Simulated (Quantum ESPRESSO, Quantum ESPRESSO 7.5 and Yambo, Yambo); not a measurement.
## Converging GW for SnS2 (1T monolayer) in Yambo

Aim: raise bands and screening cutoff together for SnS2 (1T monolayer) and follow gap.

Calculated with Quantum ESPRESSO 7.5 and Yambo 5.3.0; PBE and many-body steps on it, plane waves.

## Step 1: The starting structure

The cell holds 3 atoms: 1 Sn and 2 S. Cell: a = 3.705 Å, b = 3.705 Å, c = 15.000 Å, α = 90.0°, β = 90.0°, γ = 120.0°. Vacuum lies along c.

The structure was relaxed with PBE. The runs that relaxed it are not among those shown.

## Step 2: Empty states on the mesh, 6×6×1 mesh, 250 bands

This step: Quantum ESPRESSO 7.5; DFT, PBE, plane waves, norm-conserving pseudopotentials.

The sums over transitions need many empty states on a uniform mesh; this step solves for them.

pw.in reads:

```
&control
  calculation = 'nscf'
  prefix = 'x'
  outdir = 'o'
  pseudo_dir = 'pseudo'
/
&system
  ibrav = 0
  nat = 3
  ntyp = 2
  ecutwfc = 64.0
  nbnd = 250
  force_symmorphic = .true.
/
&electrons
  conv_thr = 1e-9
  electron_maxstep = 80
  diago_full_acc = .true.
  diago_thr_init = 5e-6
/
ATOMIC_SPECIES
  Sn 118.71 Sn.upf
  S 32.06 S.upf
CELL_PARAMETERS angstrom
  3.7050159767 -0.0000000002 0.0000000000
  -1.8525079882 3.2086379573 0.0000000000
  0.0000000000 0.0000000000 15.0000000000
ATOMIC_POSITIONS crystal
  Sn 0.0000000000 0.0000000000 0.5000000000
  S 0.3333333333 0.6666666667 0.5986845022
  S 0.6666666667 0.3333333333 0.4013154978
K_POINTS automatic
  6 6 1 0 0 0
```

The run is started by

```console
$ OMP_NUM_THREADS=1 mpirun -n 4 pw.x -nk 4 -in pw.in > pw.out
```

The program printed:

```text
Program PWSCF v.7.5 starts

     This program is part of the open-source Quantum ESPRESSO suite
     for quantum simulation of materials; please cite
         "P. Giannozzi et al., J. Phys.:Condens. Matter 21 395502 (2009);
         "P. Giannozzi et al., J. Phys.:Condens. Matter 29 465901 (2017);
         "P. Giannozzi et al., J. Chem. Phys. 152 154105 (2020);
     in publications or presentations arising from this work. More details at

     Atomic positions and unit cell read from directory:
     o/x.save/

     Message from routine setup:
[...]
k = 0.0000 0.3849 0.0000 ( 10378 PWs)   bands (ev):

[...]
27.5460  27.9629  28.1590  28.3579  28.3653  28.7769  29.3657  29.4484
     [... 20 further rows ...]
    66.5125  66.6839  67.0002  67.1719  67.4088  67.5232  67.5942  68.0625
    68.1358  68.1504

          k =-0.0000-0.5774 0.0000 ( 10420 PWs)   bands (ev):

     [... further k-points ...]

     highest occupied, lowest unoccupied level (ev):    -1.7653   -0.2100

     XML data file, pseudopotentials, collected wavefunctions

=------------------------------------------------------------------------------=
   JOB DONE.
=------------------------------------------------------------------------------=
```

The job ended after 69 s (4 MPI ranks of Arm Neoverse V1, shared host; peak memory 1.1 GiB; 4.6 min of CPU time).

This step gave:

- gap: 1.555 eV
- k of the valence top: 0, 0.1667, 0
- k of the conduction bottom: 0, -0.5, 0
- least direct gap: 1.792 eV
- k points computed: 7
- lowest point of the top converged band, above the valence top: 68.2740 eV

On this mesh the gap is 1.555 eV.

The density comes from a self-consistent run that is not shown.

## Step 3: Conversion and set-up

This step: Yambo 5.3.0; conversion and set-up on PBE, plane waves, norm-conserving pseudopotentials.

The states are converted to the many-body program's format and the q mesh is built.

The run is started by

```console
$ (cd o/x.save; p2y > p2y.log; mv SAVE ../..); yambo > setup.log
```

The program printed:

```text
 Yambo, version 5.3.0

 [02] CORE Variables Setup
 =========================

  [02.01] Unit cells
  ==================

  Cell kind             :  HCP
  Atoms in the cell     :  Sn  S
  number of Sn atoms    :  1
  number of S  atoms    :  2

  List of atomic masses
  Mass of Sn    :  118.7100
  Mass of S     :  32.06000

  List of atomic coordinates    : [cc]
  Sn1       :   0.00000   0.00000  14.17295  order 1
  S1       : -0.16110E-09   4.0423       16.970      order 2
  S2       :   3.50073   2.02115  11.37565  order 3

[...]
BZ  Q-points                                      :   36

 K/Q-points units:
 rlu = crystal or reduced units; cc = cartesian coordinates; iku = interal k-units

 Q [1]          [rlu]:  0.000000  0.000000  0.000000
 Q [2]          [rlu]: -0.21031E-16  0.16667       0.0000
 Q [3]          [rlu]: -0.42063E-16  0.33333       0.0000
 Q [4]          [rlu]:  0.63094E-16 -0.50000       0.0000
 Q [5]          [rlu]:  0.166667  0.166667  0.000000
 Q [6]          [rlu]:  0.166667  0.333333  0.000000
 Q [7]          [rlu]:  0.333333  0.333333  0.000000

  [03.01] X indexes
  =================

   [03.01.01] Sigma indexes
   ========================

 [06] Game Over & Game summary
```

## Step 4: 62 bands, 95.2 eV

Now the one-shot GW correction: screening in the RPA, then the self-energy of the levels asked for.

This step: G0W0 on PBE, plane waves, norm-conserving pseudopotentials.

gw1.in reads:

```
HF_and_locXC
gw0
dyson
ppa
em1d
rim_cut
rim_w
RandQpts= 3000000
RandGvec= 100 RL
CUTGeo= "slab z"
RandGvecW= 9 RL
EXXRLvcs= 64 Ry
VXCRLvcs= 256 Ry
Chimod= "HARTREE"
% BndsRnXp
 1 | 62 |
%
NGsBlkXp= 7 Ry
% LongDrXp
 1 | 1 | 0 |
%
% GbndRnge
 1 | 62 |
%
DysSolver= "n"
ExtendOut
PPAPntXp= 27.21138 eV
% QPkrange
 2 | 2 | 12 | 15 |
 4 | 4 | 12 | 15 |
 1 | 1 | 12 | 15 |
%
```

The run is started by

```console
$ OMP_NUM_THREADS=1 mpirun -n 4 yambo -F gw1.in -J gw1 -C gw1 > gw1.log
```

The program printed:

```text
 Yambo, version 5.3.0

 [02] CORE Variables Setup
 =========================

  [... cell, symmetries and grids as in the set-up ...]

  [02.05] Energies & Occupations
  ==============================

  [X] === General ===
  [X] Electronic Temperature                        :  0.000000  0.000000 [eV K]
  [X] Bosonic    Temperature                        :  0.000000  0.000000 [eV K]
  [X] Finite Temperature mode                       : no
  [X] El. density                                   :  0.14580E+24 [cm-3]
  [X] Fermi Level                                   : -1.765328 [eV]

  [X] === Gaps and Widths ===
  [X] Conduction Band Min                           :  1.555296 [eV]
  [X] Valence Band Max                              :  0.000000 [eV]
  [X] Filled Bands                                  :  13
  [X] Empty Bands                                   :   14  250
  [X] Direct Gap                                    :  1.791881 [eV]
  [X] Direct Gap localized at k                     :   4
  [X] Indirect Gap                                  :  1.555296 [eV]
  [X] Indirect Gap between kpts                     :   2   4
  [X] Last valence band width                       :  0.561654 [eV]
  [X] 1st conduction band width                     :  1.274580 [eV]

 [03] Transferred momenta grid and indexing
 ==========================================

 IBZ Q-points                                      :   7
 BZ  Q-points                                      :   36

 K/Q-points units:
 rlu = crystal or reduced units; cc = cartesian coordinates; iku = interal k-units

 Q [1]          [rlu]:  0.000000  0.000000  0.000000
 Q [2]          [rlu]: -0.21031E-16  0.16667       0.0000
 Q [3]          [rlu]: -0.42063E-16  0.33333       0.0000
 Q [4]          [rlu]:  0.63094E-16 -0.50000       0.0000
 Q [5]          [rlu]:  0.166667  0.166667  0.000000
 Q [6]          [rlu]:  0.166667  0.333333  0.000000
 Q [7]          [rlu]:  0.333333  0.333333  0.000000

 [04] Coloumb potential Random Integration (RIM)
 ===============================================

 Performing RIM of v_slab

  [04.01] RIM initialization
  ==========================

  * Diagonal components only detected *

  8 x (sBL volume)        :  0.045807 [a.u.]
  sBZ random points       :  3000000
  Points outside the sBZ  :  24000829
  RL volume               :  0.206130 [a.u.]
  Integrated volume       :  0.206123 [a.u.]

  [04.02] RIM integrals
  =====================

  Gamma point sphere radius             :  0.040552 [a.u.]
  Points outside the sphere             :  2398884
  [Int_sBZ(q=0) 1/q^2]*(Vol_sBZ)^(-1/3) =:  7.515208
                                 should be <:  7.795600

  Summary of Coulomb integrals for non-metallic bands |Q|[au] RIM/Bare

  Q [1] 0.100000E-4 0.964032 * Q [2] 0.172707 1.010411
  Q [5] 0.299137 1.028083 * Q [3] 0.345413 1.025717
  Q [6] 0.456939 1.018228 * Q [4] 0.518120 1.014889
  Q [7] 0.598273 1.011400
  Non-periodic chartesian directions : none
  Optical renormalization            :  28.34589 [au]
  Polarizability dimension           : length

 [05] Coloumb potential CutOffslab
 =================================

 Cut directionsZ
 Slab Cutoff:Z
 Symmetry test passed : yes

 [06] Dipoles
 ============

  [06.01] Setup: observables and procedures
  =========================================

  [WARNING] [x,Vnl] slows the Dipoles computation. To neglect it rename the ns.kb_pp file

 [07] Dynamic Dielectric Matrix (PPA)
 ====================================

 [WR./gw1//ndb.pp]---------------------------------------------------------------
  Brillouin Zone Q/K grids (IBZ/BZ)                :    7   36    7   36
  RL vectors                                       :  12797 [WF]
  Coulomb cutoff potential                         : slab z
  Electronic Temperature                           :  0.000000 [K]
  Bosonic    Temperature                           :  0.000000 [K]
  PPA    diel. fun.  energies                      : Perdew, Burke & Ernzerhof(X)+Perdew, Burke & Ernzerhof(C)
[...]
Field direction                                  :  0.707107E-5  0.707107E-5   0.00000
  BZ energy Double Grid                            : no
  BZ energy DbGd points                            : 0
  BZ Q point size factor                           : -1.000000
  X Optical Averaged directions                    : none

 [08] Local Exchange-Correlation + Non-Local Fock
 ================================================

 [VXC] Plane waves :   83179
 [EXS] Plane waves :  10399

 QP @ state[ 1 ] K range:  1  2
 QP @ state[ 1 ] b range:  12  15
 QP @ state[ 2 ] K range:   4   4
 QP @ state[ 2 ] b range:  12  15

 [xc] Functional : Perdew, Burke & Ernzerhof(X)+Perdew, Burke & Ernzerhof(C)
 [xc] LIBXC used to calculate xc functional
  PP Number of Atomic Species                      :  2
  NLCC RL compoments                               :   83179
  PP Number of Atomic Species                      :  2
  NLCC RL compoments                               :   83179

 [xc] E_xc :  -12.74476 [Ha]
      E_xc :  -25.48952 [Ry]

  Local XC kind (lXC) : Perdew, Burke & Ernzerhof(X)+Perdew, Burke & Ernzerhof(C)
  Non-Local XC kind (nlXC) : Hartree-Fock

  Corrections @ K [1] :  [eV]
 <12|nlXC|12> = -15.72379 -0.41180E-17 <12|lXC|12> = -13.41674  0.80850E-31
 <13|nlXC|13> = -15.72379 -0.91552E-17 <13|lXC|13> = -13.41674  0.23602E-16
 <14|nlXC|14> = -9.005565 -0.98100E-18 <14|lXC|14> = -12.30817 -0.37763E-15
 <15|nlXC|15> = -6.773492  0.60667E-19 <15|lXC|15> = -10.52248 -0.63376E-29

  Corrections @ K [2] :  [eV]
 <12|nlXC|12> = -15.62689 -0.94218E-17 <12|lXC|12> = -12.33538  0.18882E-15
 <13|nlXC|13> = -15.77385  0.36921E-17 <13|lXC|13> = -13.39550  0.70806E-16
[...]
Corrections @ K [4] :  [eV]
[...]
<13|nlXC|13> = -15.71428  0.63324E-17 <13|lXC|13> = -13.21024 -0.95146E-16
 <14|nlXC|14> = -8.752730 -0.24070E-17 <14|lXC|14> = -11.98997  0.11801E-16
 <15|nlXC|15> = -6.437170 -0.88952E-18 <15|lXC|15> = -10.43920 -0.23012E-15

 [09] Dyson equation: Newton solver
 ==================================

  [09.01] RIM-W interpolation
  ===========================

  [WARNING] RIM-W works only for 2D semiconductors with slab cutoff
  Found compatible q grid: 2D
  q_min[ 1 ]:  0.16667      0.18708E-11   0.0000     [rlu]
   0.166667  0.083333  0.000000 [iku]
  q_min[ 2 ]:  0.21031E-16  0.16667       0.0000     [rlu]
   0.10389E-10  0.16667       0.0000     [iku]
  G-vectors :   9
  G-vectors loaded:   63
  Number of interpolated frequencies:  2

  Evaluating coefficients q = 0
  Evaluating coefficients q = 0

  [09.02] RIM-W integrals
  =======================

  8 x (sBL volume)        :  0.045807 [a.u.]
  sBZ random points       :  3000000
  Points outside the sBZ  :  24000829
  RL volume               :  0.206130 [a.u.]
  Integrated volume       :  0.206123 [a.u.]

  [09.03] RIM integrals
  =====================

  Comparison between head Wc = W - v averages: < Wc > [au] RIM-W/RIM

   < -Wc [Q = 1] > 0.287309E-1 0.270290E-4 * < -Wc [Q = 2] > 0.005039 0.004861
   < -Wc [Q = 3] > 0.955962E-3 0.938200E-3 * < -Wc [Q = 4] > 0.329365E-3 0.325732E-3
   < -Wc [Q = 5] > 0.001384 0.001355 * < -Wc [Q = 6] > 0.467939E-3 0.463206E-3
   < -Wc [Q = 7] > 0.227283E-3 0.226166E-3

  Comparison between head Wc = W - v averages: < Wc > [au] RIM-W/RIM

   < -Wc [G = 1,G`=0] > 0.287309E-1 0.270290E-4 * < -Wc [G = 2,G`=0] >-0.001884 0.000000
   < -Wc [G = 3,G`=0] >-0.001884 0.000000 * < -Wc [G = 4,G`=0] > 0.818233E-5  0.00000
   < -Wc [G = 5,G`=0] > 0.816471E-5  0.00000 * < -Wc [G = 6,G`=0] > 0.135849E-3  0.00000
   < -Wc [G = 7,G`=0] > 0.135869E-3  0.00000 * < -Wc [G = 8,G`=0] >-0.298471E-4  0.00000
   < -Wc [G = 9,G`=0] >-0.298486E-4  0.00000

 [10] G0W0 (W PPA)
 =================

 [  GW  ] Bands range     :    1   62
 [GW/PPA] G damping       :  0.100000 [eV]

 QP @ state[ 1 ] K range:  1  2
 QP @ state[ 1 ] b range:  12  15
 QP @ state[ 2 ] K range:   4   4
 QP @ state[ 2 ] b range:  12  15

  Sc/G bands                                       :    1   62
  Sc/G damping                                     :  0.100000 ev
  Sc bands terminator                              : no
  Sx RL components                                 :  10399

  QP @ state[ 1 ] K range                          :  1  2
  QP @ state[ 1 ] b range                          :  12  15
  QP @ state[ 2 ] K range                          :   4   4
  QP @ state[ 2 ] b range                          :  12  15
  GF energies kind                                 : Perdew, Burke & Ernzerhof(X)+Perdew, Burke & Ernzerhof(C)
  GF WF`s kind                                     : Perdew, Burke & Ernzerhof(X)+Perdew, Burke & Ernzerhof(C)
  Xs energies kind                                 : Perdew, Burke & Ernzerhof(X)+Perdew, Burke & Ernzerhof(C)
  Xs WF`s kind                                     : Perdew, Burke & Ernzerhof(X)+Perdew, Burke & Ernzerhof(C)

 [14] Game Over & Game summary
```

Numbers from this step:

- G0W0 gap on the points computed: 2.893 eV
- starting gap on the mesh: 1.555 eV
- k of the valence top: 0, 0.1667, 0
- k of the conduction bottom: 0, -0.5, 0
- least direct G0W0 gap on the computed points: 3.164 eV
- Z at the valence top: 0.7573
- Z at the conduction bottom: 0.7836

The gap on the mesh goes from 1.56 eV to 2.89 eV, a correction of +1.34 eV.

(Continued in part 2 of 2.)

[Paths, hosts, dates, memory and timing lines, banners, echoed tables and standing remarks are left out of the program output.]

[Logs are printed without paths, hosts, clocks, repeated set-up lines and the standing remarks that a program may print on its own settings, such as how far it seeks lower states.]

[Runs of the session that timed out or met a known fault of the program may be left out.]

[Hosts, paths, dates, database ids (printed as entryN), source tags and the programs' standing remarks are cut or masked in the printed files.]
